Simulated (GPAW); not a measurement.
**1 ML Co on Ag(001), 2 substrate layers: cost and accuracy of the functional**

Two starts of 1 ML Co on Ag(001), 2 substrate layers are run at each set of the functional. What moves?

Method: several functionals; plane waves with GPAW's PAW setups, scalar-relativistic, in GPAW 26.7.0.

### 1. The starting structure

The cell holds 3 atoms: 2 Ag and 1 Co. Its edges and angles: a = 2.889 Å, b = 2.889 Å, c = 17.800 Å, α = 90.0°, β = 90.0°, γ = 90.0°. pseudomorphic film on the substrate's lattice, hard-sphere layer spacings, unrelaxed, 14 A of vacuum. Vacuum lies along c.

### 2. Set 1 (LDA), start ferro +

Each set takes another functional on the same cell and mesh.

File order1.py:

```python
import json
import numpy as np
from ase import Atoms
from ase.parallel import paropen, parprint
from gpaw import GPAW

atoms = Atoms(['Ag', 'Ag', 'Co'],
    cell=[[2.888885, 0.0, 0.0],
         [0.0, 2.888885, 0.0],
         [0.0, 0.0, 17.799791]],
    scaled_positions=[[0.0, 0.0, 0.393263],
         [0.5, 0.5, 0.508026],
         [0.0, 0.0, 0.606737]],
    pbc=True,
    magmoms=[0.0, 0.0, 2.0])
atoms.calc = GPAW(mode={'name': 'pw', 'ecut': 550},
    xc='LDA',
    kpts={'size': (10, 10, 1), 'gamma': True},
    occupations={'name': 'fermi-dirac', 'width': 0.1},
    convergence={'density': 1e-05, 'energy': 1e-05},
    maxiter=200,
    symmetry={'tolerance': 1e-4},
    txt='order1.txt')
e = atoms.get_potential_energy(force_consistent=True)
res = {'free_energy': e, 'energy_sigma0': atoms.get_potential_energy(), 'fermi_energy': atoms.calc.get_fermi_level()}
res['moments'] = atoms.get_magnetic_moments().tolist()
res['total'] = atoms.get_magnetic_moment()
parprint('site moments (muB):', np.round(res['moments'], 3))
parprint(f"total moment: {res['total']:.3f} muB")
parprint(f'free energy: {e:.6f} eV')
atoms.calc.write('order1.gpw')
with paropen('results.json', 'w') as f:
    json.dump(res, f)
```

The run is started by

```console
> OMP_NUM_THREADS=1 mpirun -n 2 gpaw python order1.py > order1.log
```

Log:

```text
site moments (muB): [-0.004  0.01   1.879]
total moment: 1.921 muB
free energy: -14.028065 eV

--- order1.txt ---
Input parameters:
  mode=PW(ecut=550),
  convergence={'density': 1e-05, 'energy': 1e-05},
  kpts=MonkhorstPack(size=(10, 10, 1), gamma=True),
  maxiter=200,
  occupations=Occupations(name='fermi-dirac', width=0.1),
  symmetry=Symmetry(tolerance=0.0001),
  xc=XC(name='LDA')

Diagonalizing LCAO Hamiltonian
Converting LCAO to pw mode
   .------.
  /|      |
 * |      |
 | |      |
 | |      |
 | |      |
 | |      |
 | |      |
 | |      |
 | |      |
 | |      |
 Co|      |
 | | Ag   |
 | |      |
 | |      |
 Ag|      |
 | |      |
 | |      |
 | |      |
 | |      |
 | |      |
 | |      |
 | .------.
 |/      /
 *------*

Atoms  # Å, Bohr magnetons
|   | symbol |        x |        y |         z |    initial magnetic moments |
|---|--------|----------|----------|-----------|-----------------------------|
| 0 |     Ag | 0.000000 | 0.000000 |  6.999999 | ( 0.0000,  0.0000,  0.0000) |
| 1 |     Ag | 1.444443 | 1.444443 |  9.042757 | ( 0.0000,  0.0000,  0.0000) |
| 2 |     Co | 0.000000 | 0.000000 | 10.799792 | ( 0.0000,  0.0000,  2.0000) |

Unit cell  # Å
| periodic |        x |        y |         z |   lengths |    angles |
|----------|----------|----------|-----------|-----------|-----------|
|      yes | 2.888885 | 0.000000 |  0.000000 |  2.888885 | 90.000000 |
|      yes | 0.000000 | 2.888885 |  0.000000 |  2.888885 | 90.000000 |
|      yes | 0.000000 | 0.000000 | 17.799791 | 17.799791 | 90.000000 |

Number of symmetries: 8

BZ-sampling:
  Number of BZ points: 100
  Number of IBZ points: 21

  Monkhorst-Pack size: [10, 10, 1]
  Monkhorst-Pack shift: [0.05, 0.05, 0.0]

Plane wave coefficients: 4389
Cutoff: 550.0 eV

Spin-components: 2 (collinear spins)
Bands:           31
Projectors:      18
Spin-degeneracy: 1
Datatype:        complex128

Parallelization:
  kpt:    2
  domain: 1
  band:   1

Density:
  Valence electrons: 43.0
  Components: 2
  Grid points: [16 16 98]
  Charge: 0.0  # |e|

Potential:
  Grid points: [16 16 98]

[... setups left out ...]
Reference energy: -326767.331211  # eV

eigensolver:
  PPCG
  Converge bands: occupied
  niter=2

density mixing:
  MSR1-Mixer
  Pratt-step length: 0.05
  Maximum mixing coefficient: 0.75
  Old densities: 10
  SVD Regularization: 0.005
  Good broyden scale: 1.0
  Trust region scale: 1.0
  Backstep threshold: 4.0
  History deletion threshold: 6.0
  Fourier metric: weight=20.0, sigma=0.015

occupation numbers:
  Fermi-Dirac:
    width: 0.1000  # eV

poisson solver:
  ecut: 4400.0  # eV

xc functional:
  name: None

convergence criteria:
- Maximum integral of absolute [dens]ity change: 1e-05 electrons / valence electron
- Maximum [total energy] change in last 3 cyles: 1e-05 eV / valence electron
- Maximum integral of absolute [eigenst]ate change: 4e-08 eV^2 / valence electron
maximum number of iterations: 200

SCF iterations
|iter     |      energy | eigst |  dens |  magmom |
|---------|-------------|-------|-------|---------|
|iter:   1|       0s |  -18.264013 | -0.11 |       |  +2.0018|
|iter:   2|       6s |  -15.281098 | -0.96 | -0.79 |  +1.9130|
|iter:   3|      12s |  -14.495260 | -1.94 | -1.09 |  +1.9364|
|iter:   4|      18s |  -14.098283 | -1.83 | -1.31 |  +1.9266|
|iter:   5|      25s |  -13.999376 | -2.17 | -1.52 |  +1.9178|
|iter:   6|      31s |  -13.964107 | -2.59 | -1.68 |  +1.9189|
|iter:   7|      37s |  -13.961782 | -3.43 | -1.95 |  +1.9177|
|iter:   8|      43s |  -13.961889 | -3.53 | -2.10 |  +1.9143|
|iter:   9|      50s |  -13.963011 | -4.06 | -2.47 |  +1.9151|
|iter:  10|      56s |  -13.963334 | -4.91 | -2.81 |  +1.9187|
|iter:  11|      62s |  -13.963385c| -5.43 | -3.09 |  +1.9201|
|iter:  12|      68s |  -13.963305c| -5.90 | -3.36 |  +1.9208|
|iter:  13|      74s |  -13.963310c| -6.70 | -4.01 |  +1.9209|
|iter:  14|      81s |  -13.963305c| -7.51c| -4.29 |  +1.9210|
|iter:  15|      83s |  -13.963306c| -7.85c| -4.81 |  +1.9210|
|iter:  16|      86s |  -13.963305c| -7.80c| -5.09c|  +1.9210|

Converged in 16 steps
Energy contributions relative to reference atoms: (reference = -326767.331211)

Energy contributions:
  Kinetic:          -2.101714
  Coulomb:           0.468643
  Zero:              0.193431
  External:          0.000000
  Xc:              -12.458905
  Entropy:          -0.129520
  Spinorbit:         0.000000
  ----------------------------
  Free energy:     -14.028065
  Extrapolated:    -13.963305

dipole moment: (-16.796860, -16.796860, -0.005295)  # |e|*Ang

Total magnetic moment: (0.000000, 0.000000, 1.921047)

Local magnetic moments
|        x |        y |         z |
|----------|----------|-----------|
| 0.000000 | 0.000000 | -0.004383 |  # Ag   0
| 0.000000 | 0.000000 |  0.009732 |  # Ag   1
| 0.000000 | 0.000000 |  1.878654 |  # Co   2

Fermi level: -0.692
Eigenvalues  # (at kpt = [0.000, 0.000, 0.000])
| band index |      eig [eV] | occ [0-1] |      eig [eV] | occ [0-1] |
|------------|---------------|-----------|---------------|-----------|
|          0 |       -56.144 |     1.000 |       -56.120 |     1.000 |
|        ... |               |           |               |           |
|         15 |        -3.836 |     1.000 |        -3.803 |     1.000 |
|         16 |        -3.836 |     1.000 |        -3.803 |     1.000 |
|         17 |        -3.601 |     1.000 |        -3.596 |     1.000 |
|         18 |        -3.247 |     1.000 |        -1.836 |     1.000 |
|         19 |        -2.588 |     1.000 |        -1.372 |     0.999 |
|         20 |        -2.234 |     1.000 |        -0.802 |     0.750 |
|         21 |        -2.220 |     1.000 |        -0.475 |     0.102 |
|         22 |        -2.220 |     1.000 |        -0.475 |     0.102 |
|         23 |        -1.162 |     0.991 |        -0.171 |     0.005 |
|         24 |         1.036 |     0.000 |         1.124 |     0.000 |
|         25 |         3.771 |     0.000 |         3.786 |     0.000 |
|         26 |         4.568 |     0.000 |         4.580 |     0.000 |
|         27 |         5.325 |     0.000 |         5.359 |     0.000 |
|         28 |         7.598 |     0.000 |         7.620 |     0.000 |
|         29 |         8.616 |     0.000 |         8.676 |     0.000 |
|         30 |        10.694 |     0.000 |        10.835 |     0.000 |

No gap
No difference between direct/indirect transitions
```

Wall time 99 s (2 MPI ranks of Arm Neoverse N1, shared host); peak memory 0.54 GiB; 3.3 min of CPU time.

Spin moment in the augmentation sphere by atom:

| atom | spin moment in the augmentation sphere (μB) |
| --- | --- |
| Ag1 | 0.00 |
| Ag2 | 0.01 |
| Co3 | 1.88 |

Read from the output:

```yaml
magnetization: 1.921 μB
final_state: ferromagnetic
```

After 16 cycles the largest moment stands at 1.88 μB.

### 3. Set 1 (LDA), start antiferro q=(1/2,1/2,0) +-

The second start gives the energy difference between the two end states, the quantity that is followed from set to set. Its q is in fractions of the reciprocal vectors of the first run's cell.

File order2.py:

```python
import json
import numpy as np
from ase import Atoms
from ase.parallel import paropen, parprint
from gpaw import GPAW

atoms = Atoms(['Ag', 'Ag', 'Ag', 'Ag', 'Co', 'Co'],
    cell=[[5.77777, 0.0, 0.0],
         [2.888885, 2.888885, 0.0],
         [0.0, 0.0, 17.799791]],
    scaled_positions=[[0.0, 0.0, 0.393263],
         [0.5, 0.0, 0.393263],
         [0.0, 0.5, 0.508026],
         [0.5, 0.5, 0.508026],
         [0.0, 0.0, 0.606737],
         [0.5, 0.0, 0.606737]],
    pbc=True,
    magmoms=[0.0, 0.0, 0.0, 0.0, 2.0, -2.0])
atoms.calc = GPAW(mode={'name': 'pw', 'ecut': 550},
    xc='LDA',
    kpts={'size': (5, 10, 1), 'gamma': True},
    occupations={'name': 'fermi-dirac', 'width': 0.1},
    convergence={'density': 1e-05, 'energy': 1e-05},
    maxiter=200,
    symmetry={'tolerance': 1e-4},
    txt='order2.txt')
e = atoms.get_potential_energy(force_consistent=True)
res = {'free_energy': e, 'energy_sigma0': atoms.get_potential_energy(), 'fermi_energy': atoms.calc.get_fermi_level()}
res['moments'] = atoms.get_magnetic_moments().tolist()
res['total'] = atoms.get_magnetic_moment()
parprint('site moments (muB):', np.round(res['moments'], 3))
parprint(f"total moment: {res['total']:.3f} muB")
parprint(f'free energy: {e:.6f} eV')
atoms.calc.write('order2.gpw')
with paropen('results.json', 'w') as f:
    json.dump(res, f)
```

The run is started by

```console
> OMP_NUM_THREADS=1 mpirun -n 2 gpaw python order2.py > order2.log
```

Log:

```text
UserWarning: Initial realspace grid (32,24,98) inconsistent with symmetries.
UserWarning: Initial realspace grid (32,24,98) inconsistent with symmetries.
UserWarning: Using symmetrized grid: (32,32,98).

UserWarning: Using symmetrized grid: (32,32,98).

site moments (muB): [ 0.007 -0.007  0.     0.     1.721 -1.721]
total moment: 0.000 muB
free energy: -27.614340 eV

--- order2.txt ---
Input parameters:
  mode=PW(ecut=550),
  convergence={'density': 1e-05, 'energy': 1e-05},
  kpts=MonkhorstPack(size=(5, 10, 1), gamma=True),
  maxiter=200,
  occupations=Occupations(name='fermi-dirac', width=0.1),
  symmetry=Symmetry(tolerance=0.0001),
  xc=XC(name='LDA')

Diagonalizing LCAO Hamiltonian
Converting LCAO to pw mode

       Co     Co

           Ag     Ag

       Ag     Ag

Atoms  # Å, Bohr magnetons
|   | symbol |        x |        y |         z |    initial magnetic moments |
|---|--------|----------|----------|-----------|-----------------------------|
| 0 |     Ag | 0.000000 | 0.000000 |  6.999999 | ( 0.0000,  0.0000,  0.0000) |
| 1 |     Ag | 2.888885 | 0.000000 |  6.999999 | ( 0.0000,  0.0000,  0.0000) |
| 2 |     Ag | 1.444443 | 1.444443 |  9.042757 | ( 0.0000,  0.0000,  0.0000) |
| 3 |     Ag | 4.333328 | 1.444443 |  9.042757 | ( 0.0000,  0.0000,  0.0000) |
| 4 |     Co | 0.000000 | 0.000000 | 10.799792 | ( 0.0000,  0.0000,  2.0000) |
| 5 |     Co | 2.888885 | 0.000000 | 10.799792 | ( 0.0000,  0.0000, -2.0000) |

Number of symmetries: 4

BZ-sampling:
  Number of BZ points: 50
  Number of IBZ points: 18

  Monkhorst-Pack size: [5, 10, 1]
  Monkhorst-Pack shift: [0.0, 0.05, 0.0]

Plane wave coefficients: 8742
[...]
Converged in 22 steps
Energy contributions relative to reference atoms: (reference = -653534.662422)

Energy contributions:
  Kinetic:          -1.401527
  Coulomb:          -1.216710
  Zero:              0.378591
  External:          0.000000
  Xc:              -24.923643
  Entropy:          -0.451051
  Spinorbit:         0.000000
  ----------------------------
  Free energy:     -27.614340
  Extrapolated:    -27.388814

dipole moment: (-85.422469, -33.584872, 0.003286)  # |e|*Ang

Total magnetic moment: (0.000000, 0.000000, 0.000001)

Local magnetic moments
|        x |        y |         z |
|----------|----------|-----------|
| 0.000000 | 0.000000 |  0.006817 |  # Ag   0
| 0.000000 | 0.000000 | -0.006817 |  # Ag   1
| 0.000000 | 0.000000 |  0.000000 |  # Ag   2
| 0.000000 | 0.000000 |  0.000000 |  # Ag   3
| 0.000000 | 0.000000 |  1.721367 |  # Co   4
| 0.000000 | 0.000000 | -1.721366 |  # Co   5

Fermi level: -0.714
Eigenvalues  # (at kpt = [0.000, 0.000, 0.000])
| band index |      eig [eV] | occ [0-1] |      eig [eV] | occ [0-1] |
|------------|---------------|-----------|---------------|-----------|
|          0 |       -56.100 |     1.000 |       -56.100 |     1.000 |
|        ... |               |           |               |           |
|         34 |        -2.698 |     1.000 |        -2.698 |     1.000 |
|         35 |        -2.671 |     1.000 |        -2.671 |     1.000 |
|         36 |        -2.369 |     1.000 |        -2.369 |     1.000 |
|         37 |        -2.297 |     1.000 |        -2.297 |     1.000 |
[...]
|         47 |         1.938 |     0.000 |         1.938 |     0.000 |
|         48 |         3.770 |     0.000 |         3.770 |     0.000 |
|         49 |         4.571 |     0.000 |         4.571 |     0.000 |
|        ... |               |           |               |           |
|         55 |         6.373 |     0.000 |         6.373 |     0.000 |

No gap
No difference between direct/indirect transitions
```

It took 13 min on 2 MPI ranks; peak memory 1.1 GiB; 25 min of CPU time.

Spin moment in the augmentation sphere by atom:

| atom | spin moment in the augmentation sphere (μB) |
| --- | --- |
| Ag1 | 0.01 |
| Ag2 | -0.01 |
| Ag3 | 0.00 |
| Ag4 | 0.00 |
| Co5 | 1.72 |
| Co6 | -1.72 |

This step gave:

| Property | Result |
| --- | --- |
| magnetization | 0 μB |
| final state | antiferromagnetic |

This start lies +220.9 meV a seeded atom from the first; its largest moment is 1.72 μB.

### 4. Set 2 (revPBE), start ferro +

order1.py is the script of step 2 with these lines changed:

```diff
@@ -16,3 +16,3 @@
 atoms.calc = GPAW(mode={'name': 'pw', 'ecut': 550},
-    xc='LDA',
+    xc='revPBE',
     kpts={'size': (10, 10, 1), 'gamma': True},
```

The run is started by

```console
> OMP_NUM_THREADS=1 mpirun -n 2 gpaw python order1.py > order1.log
```

Log:

```text
Input parameters:
  mode=PW(ecut=550),
  convergence={'density': 1e-05, 'energy': 1e-05},
  kpts=MonkhorstPack(size=(10, 10, 1), gamma=True),
  maxiter=200,
  occupations=Occupations(name='fermi-dirac', width=0.1),
  symmetry=Symmetry(tolerance=0.0001),
  xc=XC(name='revPBE')

Diagonalizing LCAO Hamiltonian
Converting LCAO to pw mode
   .------.
  /|      |
 * |      |
 | |      |
 | |      |
 | |      |
 | |      |
 | |      |
[...]
Co|      |
 | | Ag   |
[...]
Ag|      |
[...]
| |      |
 | |      |
 | |      |
[...]
|iter:   2|       7s |  -11.449289 | -1.12 | -0.80 |  +1.9142|
|iter:   3|      13s |  -10.810281 | -2.14 | -1.12 |  +1.9364|
|iter:   4|      20s |  -10.485395 | -2.02 | -1.32 |  +1.9274|
|iter:   5|      27s |  -10.427007 | -2.48 | -1.52 |  +1.9248|
|iter:   6|      34s |  -10.416653 | -2.65 | -1.64 |  +1.9329|
[...]
[... 103 iterations left out ...]
[...]
|iter: 120|     781s |  -10.447489 | -4.68 | -3.96 |  +1.9401|
|iter: 121|     788s |  -10.449562 | -3.78 | -3.71 |  +1.9562|
|iter: 122|     795s |  -10.447534 | -3.92 | -3.12 |  +1.9412|
|iter: 123|     801s |  -10.449593 | -3.79 | -3.33 |  +1.9261|
```

Elapsed: 14 min, on 2 MPI ranks; peak memory 0.57 GiB.

The run was cut off at its time limit.

It was cut off while still iterating. More time helps where the residual falls; where it has stalled, the mixing must change.

### 5. Set 2 (revPBE), start antiferro q=(1/2,1/2,0) +-

order2.py is the script of step 3 with these lines changed:

```diff
@@ -19,3 +19,3 @@
 atoms.calc = GPAW(mode={'name': 'pw', 'ecut': 550},
-    xc='LDA',
+    xc='revPBE',
     kpts={'size': (5, 10, 1), 'gamma': True},
```

The run is started by

```console
> OMP_NUM_THREADS=1 mpirun -n 2 gpaw python order2.py > order2.log
```

Log:

```text
UserWarning: Initial realspace grid (32,24,98) inconsistent with symmetries.
UserWarning: Initial realspace grid (32,24,98) inconsistent with symmetries.
UserWarning: Using symmetrized grid: (32,32,98).

UserWarning: Using symmetrized grid: (32,32,98).

site moments (muB): [ 0.005 -0.005  0.     0.     1.861 -1.861]
total moment: 0.000 muB
free energy: -20.764055 eV

--- order2.txt ---
Input parameters:
[...]
|         37 |        -1.746 |     1.000 |        -1.746 |     1.000 |
[...]
|         47 |         2.446 |     0.000 |         2.446 |     0.000 |
|         48 |         3.704 |     0.000 |         3.704 |     0.000 |
|         49 |         4.529 |     0.000 |         4.529 |     0.000 |
|        ... |               |           |               |           |
|         55 |         7.026 |     0.000 |         7.026 |     0.000 |

No gap
No difference between direct/indirect transitions

[key lines of the parts left out:]
Free energy:     -20.764055
Converged in 24 steps
dipole moment: (-84.696916, -33.304568, -0.012084)  # |e|*Ang
Fermi level: -0.113
```

Elapsed: 14 min, on 2 MPI ranks; peak memory 1.2 GiB; 29 min of CPU time.

This step gave:

```
magnetization  : 0 μB
final state    : antiferromagnetic
largest moment : 1.861 μB
```

The largest moment moves by +0.14 μB from set 1, at 1.2 times its CPU time.

### 6. Set 3 (PBE), start ferro +

order1.py is the script of step 4 with these lines changed:

```diff
@@ -16,3 +16,3 @@
 atoms.calc = GPAW(mode={'name': 'pw', 'ecut': 550},
-    xc='revPBE',
+    xc='PBE',
     kpts={'size': (10, 10, 1), 'gamma': True},
```

The run is started by

```console
> OMP_NUM_THREADS=1 mpirun -n 2 gpaw python order1.py > order1.log
```

Log:

```text
site moments (muB): [-0.006  0.003  1.943]
total moment: 1.935 muB
free energy: -11.548548 eV

--- order1.txt ---
Input parameters:
  mode=PW(ecut=550),
  convergence={'density': 1e-05, 'energy': 1e-05},
  kpts=MonkhorstPack(size=(10, 10, 1), gamma=True),
  maxiter=200,
  occupations=Occupations(name='fermi-dirac', width=0.1),
  symmetry=Symmetry(tolerance=0.0001),
  xc=XC(name='PBE')

Diagonalizing LCAO Hamiltonian
[...]
|         17 |        -3.302 |     1.000 |        -3.296 |     1.000 |
|         18 |        -2.896 |     1.000 |        -1.610 |     1.000 |
[...]
|         27 |         5.433 |     0.000 |         5.461 |     0.000 |
|         28 |         7.719 |     0.000 |         7.729 |     0.000 |
|         29 |         8.764 |     0.000 |         8.808 |     0.000 |
|         30 |        11.145 |     0.000 |        11.270 |     0.000 |

No gap
No difference between direct/indirect transitions

[key lines of the parts left out:]
Free energy:     -11.548548
Converged in 22 steps
dipole moment: (-16.687803, -16.687803, -0.011853)  # |e|*Ang
Fermi level: -0.308
```

Elapsed: 2.5 min, on 2 MPI ranks; peak memory 0.56 GiB; 5.1 min of CPU time.

Numbers from this step:

```yaml
magnetization: 1.935 μB
final_state: ferromagnetic
largest_moment: 1.943 μB
```

The largest moment moves by +0.06 μB from set 1, at 1.5 times its CPU time.

### 7. Set 3 (PBE), start antiferro q=(1/2,1/2,0) +-

order2.py is the script of step 5 with these lines changed:

```diff
@@ -19,3 +19,3 @@
 atoms.calc = GPAW(mode={'name': 'pw', 'ecut': 550},
-    xc='revPBE',
+    xc='PBE',
     kpts={'size': (5, 10, 1), 'gamma': True},
```

The run is started by

```console
> OMP_NUM_THREADS=1 mpirun -n 2 gpaw python order2.py > order2.log
```

Log:

```text
UserWarning: Initial realspace grid (32,24,98) inconsistent with symmetries.
UserWarning: Initial realspace grid (32,24,98) inconsistent with symmetries.
UserWarning: Using symmetrized grid: (32,32,98).

UserWarning: Using symmetrized grid: (32,32,98).

site moments (muB): [ 0.005 -0.005 -0.    -0.     1.841 -1.841]
total moment: -0.000 muB
free energy: -22.794872 eV

--- order2.txt ---
Input parameters:
[...]
|         37 |        -1.857 |     1.000 |        -1.857 |     1.000 |
[...]
|         47 |         2.312 |     0.000 |         2.312 |     0.000 |
|         48 |         3.778 |     0.000 |         3.778 |     0.000 |
|         49 |         4.595 |     0.000 |         4.595 |     0.000 |
|        ... |               |           |               |           |
|         55 |         6.861 |     0.000 |         6.861 |     0.000 |

No gap
No difference between direct/indirect transitions

[key lines of the parts left out:]
Free energy:     -22.794872
Converged in 26 steps
dipole moment: (-84.848255, -33.364629, -0.006272)  # |e|*Ang
Fermi level: -0.261
```

Elapsed: 15 min, on 2 MPI ranks; peak memory 1.2 GiB.

This step gave:

```yaml
magnetization: 0 μB
final_state: antiferromagnetic
largest_moment: 1.841 μB
```

This start lies +151.1 meV a seeded atom from the first, a change of -69.8 meV since set 1; its largest moment is 1.84 μB.

(Continued in part 2 of 2.)

[Logs and program files are shortened in this print: banners, set-up blocks, solver, clock and traceback lines can be left out without a mark of their own.]

[Logs are printed without paths, hosts, clocks, repeated set-up lines and the standing remarks that a program may print on its own settings, such as how far it seeks lower states.]

[Hosts, paths, dates, database ids (printed as entryN), source tags and the programs' standing remarks are cut or masked in the printed files.]

[Where a cell is said to come from a database of computed structures, the database is the Materials Project.]
